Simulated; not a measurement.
Entries from a set of simulations; values are calculated unless marked as measured.

```
The (110) face of bcc Mo (6-atom slab): surface electronic structure
1.0
     3.14700    0.00000    0.00000
     1.57350    2.22527    0.00000
     0.00000    0.00000   25.12633
Mo
6
Direct
  0.00000 0.00000 0.71558
  0.50000 0.00000 0.63237
  0.00000 0.00000 0.54428
  0.50000 0.00000 0.45572
  0.00000 0.00000 0.36763
  0.50000 0.00000 0.28442
# method: DFT, PBEsol, plane-wave PAW, scalar-relativistic; PAW set soft_1
# program: unnamed code
# settings of one run: cutoff 420 eV, 16×16×1 k-mesh, Fermi-Dirac occupations, smearing width 0.05 eV, photon energies (21.2, 60, 250, 1486.7, 8047.8) eV, gaussian fwhm 0.35 eV, lorentzian fwhm at zero 0.05 eV, lorentzian slope 0.08 eV per eV, sample temperature 20 K, light unpolarised, analyser angle 60 deg from the beam (unpolarised) or the polarisation (linear), emission gaussian fwhm 0.5 eV, DOS method Gaussian, spectral half width 0.15 eV, supercell matrix ([1, 0, 0], [0, 1, 0], [0, 0, 1]), primitive lattice ([3.147, 0.0, 0.0], [1.5735, 2.225265, 0.0], [0.0, 0.0, 25.126325]) Å, paw, PAW set soft 1
# cost: 2 runs, 46 s in all on 4 threads of Intel Xeon at 2.60GHz (Ice Lake), shared host (the runs of this entry)
# notes: The program’s warnings: xc potential rough in thin density.
# work function: 4.65 eV
# states held at the top: -1.24 eV at Γ (49 % on each face)
# Mo 4d centre of the filled part above −10 eV, from the plotted curve, layer 3: -2.89 eV
# Mo 4d centre of the filled part above −10 eV, from the plotted curve, middle: -2.89 eV
# Mo 4d centre of the filled part above −10 eV, from the plotted curve, layer 1: -2.37 eV
```

[Logs are printed without paths, hosts, clocks, repeated set-up lines and the standing remarks that a program may print on its own settings, such as how far it seeks lower states.]

[Hosts, paths, dates, database ids (printed as entryN), source tags and the programs' standing remarks are cut or masked in the printed files.]

[Maps of the electrostatic potential energy from the program leave out the sawtooth potential of an applied field or a dipole correction, so their vacuum need not be flat; work functions include it.]
